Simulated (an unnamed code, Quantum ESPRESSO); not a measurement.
# STM maps of alpha-In2Te3 ferroelectric layer, 1 layer, part 3 of 3

Aim: filled- and empty-state images of alpha-In2Te3 ferroelectric layer, 1 layer in the Tersoff-Hamann picture.

Quantum ESPRESSO 7.5; plane-wave DFT, PBE, GBRV ultrasoft pseudopotentials; geometry and cross-check by the unnamed code with PAW datasets.

So far. Step 2 (Geometry from the unnamed code): The relaxation lowers the energy by 28 meV an atom. Step 4 (Potential by pp.x): The vacuum slopes by 61 meV/Å, alike on both sides: the field of the images of an uncorrected polar slab, so these levels are no clean work functions.

## (10) Cross-check with the unnamed code (continued)

Tip height over the top atom over a1 and a2. Window -1 to 0 eV about the Fermi level; constant current, set by the mean density at 2.5 Å.

Ten even steps from '_' (1.76 Å) to '@' (2.88 Å), each cell a mean:
```
@@@@@@@@@@%%%%####**++==----::::--==++++**####%%%%@@@@@@@@@@
@@@@@@@@%%%%####**++====--::::::--==++****##%%%%@@@@@@@@@@@@
@@@@@@%%%%####**++====--::::::----==++**####%%%%@@@@@@@@@@@@
%%%%%%%%####**++==--::::....::--==++++**####%%%%%%@@@@@@@@@@
%%%%####****++==--::........::--==++++**######%%%%%%%%%%%%%%
####****++++==--::..______..::--==++++****######%%%%%%%%%%##
****++++==--::::..________..::--====++++****################
++++====--::....__________..::----==++++++******************
==----::::......______......::::--======++++++++++++++++++==
----::::::::............::::::::------====================--
::::::::::::--------::::::::::::::::----------------------::
------================--------::::::::::::::::::::::::::::::
======++++++++++++++======----::::::................::::----
++++++**************++++====----::....________....::----====
****##############****++++====--::..________....::--====++**
######%%%%%%########****++====--::..______..::----==++****##
%%%%%%%%%%%%%%%%######**++++==--::........::--==++++**######
%%@@@@@@@@%%%%%%%%####**++++==--::....::::--==++****####%%%%
@@@@@@@@@@@@%%%%%%####**++====--::::::::--==++****##%%%%%%@@
@@@@@@@@@@@@@@%%%%####**++==--::::::----==++**####%%%%@@@@@@
@@@@@@@@@@@@%%%%%%##**++++==--::::----==++**####%%%%@@@@@@@@
@@@@@@@@@@@@%%%%####**++==----::::--==++****##%%%%@@@@@@@@@@
```
Columns: a1 from 0 to 0.967; rows upwards: a2 from 0 to 0.967.

Tip height over the top atom over a1 and a2. Window -1 to 0 eV about the Fermi level; constant current, set by the mean density at 3.5 Å.

Values in Å, 12 rows by 16 columns, each cell a mean:
```
3.77 3.74 3.69 3.63 3.54 3.44 3.34 3.28 3.30 3.38 3.48 3.58 3.66 3.72 3.76 3.77
3.72 3.68 3.62 3.54 3.44 3.34 3.27 3.25 3.32 3.41 3.51 3.60 3.67 3.71 3.74 3.74
3.63 3.58 3.50 3.41 3.32 3.23 3.20 3.24 3.32 3.42 3.51 3.58 3.64 3.67 3.68 3.67
3.52 3.45 3.37 3.29 3.21 3.16 3.17 3.23 3.32 3.41 3.48 3.53 3.57 3.59 3.59 3.56
3.38 3.32 3.27 3.22 3.18 3.18 3.20 3.25 3.30 3.36 3.41 3.45 3.47 3.47 3.45 3.42
3.29 3.28 3.27 3.27 3.26 3.26 3.27 3.27 3.29 3.31 3.32 3.34 3.34 3.34 3.33 3.31
3.33 3.36 3.39 3.40 3.39 3.38 3.35 3.31 3.28 3.25 3.23 3.22 3.22 3.24 3.27 3.30
3.45 3.49 3.51 3.52 3.50 3.47 3.41 3.35 3.28 3.21 3.17 3.16 3.20 3.26 3.33 3.40
3.59 3.62 3.63 3.62 3.58 3.53 3.46 3.37 3.28 3.20 3.17 3.21 3.29 3.38 3.47 3.54
3.69 3.70 3.70 3.67 3.63 3.56 3.48 3.38 3.28 3.22 3.24 3.31 3.41 3.51 3.59 3.65
3.75 3.76 3.74 3.70 3.64 3.56 3.46 3.36 3.28 3.27 3.33 3.43 3.53 3.62 3.68 3.73
3.78 3.77 3.74 3.68 3.61 3.52 3.41 3.32 3.29 3.33 3.42 3.52 3.61 3.68 3.74 3.77
```
Columns: a1 from 0 to 0.967; rows upwards: a2 from 0 to 0.967.

## (11) SCF with pw.x, with ecutwfc = 20, ecutrho = 100 and conv_thr = 0.0001

A sensitivity test on the input.

Level of this step: plane-wave DFT, PBE, GBRV ultrasoft pseudopotentials (Quantum ESPRESSO 7.5).

The input, scf.w0.in:

```
&control
  prefix = 'scf.w0'
  outdir = './out'
  pseudo_dir = './pseudo'
  calculation = 'scf'
  tprnfor = .true.
/
&system
  ibrav = 0
  nat = 5
  ntyp = 2
  ecutwfc = 20
  ecutrho = 100
  occupations = 'smearing'
  smearing = 'gaussian'
  degauss = 0.01
/
&electrons
  conv_thr = 0.0001
  mixing_beta = 0.4
  electron_maxstep = 120
  mixing_mode = 'local-TF'
/
ATOMIC_SPECIES
  Te  127.6000  te_pbe_v1.uspp.F.UPF
  In  114.8180  in_pbe_v1.4.uspp.F.UPF
CELL_PARAMETERS angstrom
  4.40000000002798 0.00000000000000 0.00000000000000
  -2.20000000001399 3.81051177667577 0.00000000000000
  0.00000000000000 0.00000000000000 23.35238471210000
ATOMIC_POSITIONS crystal
  Te  -0.000000000000 -0.000000000000 0.345584891041
  In  0.333333333333 0.666666666667 0.403871888599
  Te  0.333333333333 0.666666666667 0.522100289988
  In  0.666666666667 0.333333333333 0.598893345658
  Te  -0.000000000000 -0.000000000000 0.661813409514
K_POINTS automatic
  6 6 1 0 0 0
```

Command:

```bash
> OMP_NUM_THREADS=1 mpirun -n 4 pw.x -nk 2 -in scf.w0.in > scf.w0.out
```

The changed values were drawn from a wide range, not chosen for quality; the comparison shows what they did here together.

Beside the run it was changed from:

```csv
quantity,this run,unchanged run,difference
free energy (eV),-4691.971,-4715.013,23
SCF iterations,11,16,
```

The free energy moves by +4.6e+03 meV an atom.

## (12) SCF with pw.x, with electron_maxstep = 8

One more run, with a changed input.

The input, scf.bad.in:

```
&control
  prefix = 'scf.bad'
  outdir = './out'
  pseudo_dir = './pseudo'
  calculation = 'scf'
  tprnfor = .true.
/
&system
  ibrav = 0
  nat = 5
  ntyp = 2
  ecutwfc = 40
  ecutrho = 200
  occupations = 'smearing'
  smearing = 'gaussian'
  degauss = 0.01
/
&electrons
  conv_thr = 1e-07
  mixing_beta = 0.4
  electron_maxstep = 8
  mixing_mode = 'local-TF'
/
ATOMIC_SPECIES
  Te  127.6000  te_pbe_v1.uspp.F.UPF
  In  114.8180  in_pbe_v1.4.uspp.F.UPF
CELL_PARAMETERS angstrom
  4.40000000002798 0.00000000000000 0.00000000000000
  -2.20000000001399 3.81051177667577 0.00000000000000
  0.00000000000000 0.00000000000000 23.35238471210000
ATOMIC_POSITIONS crystal
  Te  -0.000000000000 -0.000000000000 0.345584891041
  In  0.333333333333 0.666666666667 0.403871888599
  Te  0.333333333333 0.666666666667 0.522100289988
  In  0.666666666667 0.333333333333 0.598893345658
  Te  -0.000000000000 -0.000000000000 0.661813409514
K_POINTS automatic
  6 6 1 0 0 0
```

Command:

```bash
> OMP_NUM_THREADS=1 mpirun -n 4 pw.x -nk 2 -in scf.bad.in > scf.bad.out
```

The run ended without convergence. The estimated SCF accuracy went from 3.02 Ry in the first cycle kept to 0.000458 Ry at best and 0.000458 Ry in the last. The change made on purpose: too few SCF iterations.

More iterations help only where the error still falls; otherwise the mixing, the start or the set-up has to change.

## (13) What came out

* corrugation, -1 to 0 eV, current set at 2.5 Å: 1.11 Å
* corrugation, -1 to 0 eV, current set at 3.5 Å: 0.64 Å
* corrugation, 0 to 1 eV, current set at 2.5 Å: 0.87 Å
* corrugation, 0 to 1 eV, current set at 3.5 Å: 0.47 Å
* corrugation, 0 to 2.2 eV, current set at 2.5 Å: 0.67 Å
* corrugation, 0 to 2.2 eV, current set at 3.5 Å: 0.35 Å

What this shows: The largest range of heights, 1.11 Å, belongs to the window -1 to 0 eV. For filled states (-1 to 0 eV) the brightest point lies 0.0 Å, in the plane, from a top Te atom, and the map's contrast (largest over least) is 11. For empty states (0 to 1 eV) the brightest point lies 0.0 Å, in the plane, from a top Te atom, and the map's contrast (largest over least) is 5.5. Corrugations from the two codes differ by at most 0.04 Å. The images are Tersoff-Hamann maps for an s-wave tip at heights below those of a real microscope, with no tip-induced band bending. Spin-orbit coupling is left out; depending on the atoms that carry the levels of interest, it can split and shift them by tens to hundreds of meV.

[Logs are printed without paths, hosts, clocks, repeated set-up lines and the standing remarks that a program may print on its own settings, such as how far it seeks lower states.]

[Hosts, paths, dates, database ids (printed as entryN), source tags and the programs' standing remarks are cut or masked in the printed files.]

[Maps of the electrostatic potential energy from the unnamed code leave out the sawtooth potential of an applied field or a dipole correction, so their vacuum need not be flat; planar profiles and work functions include it.]
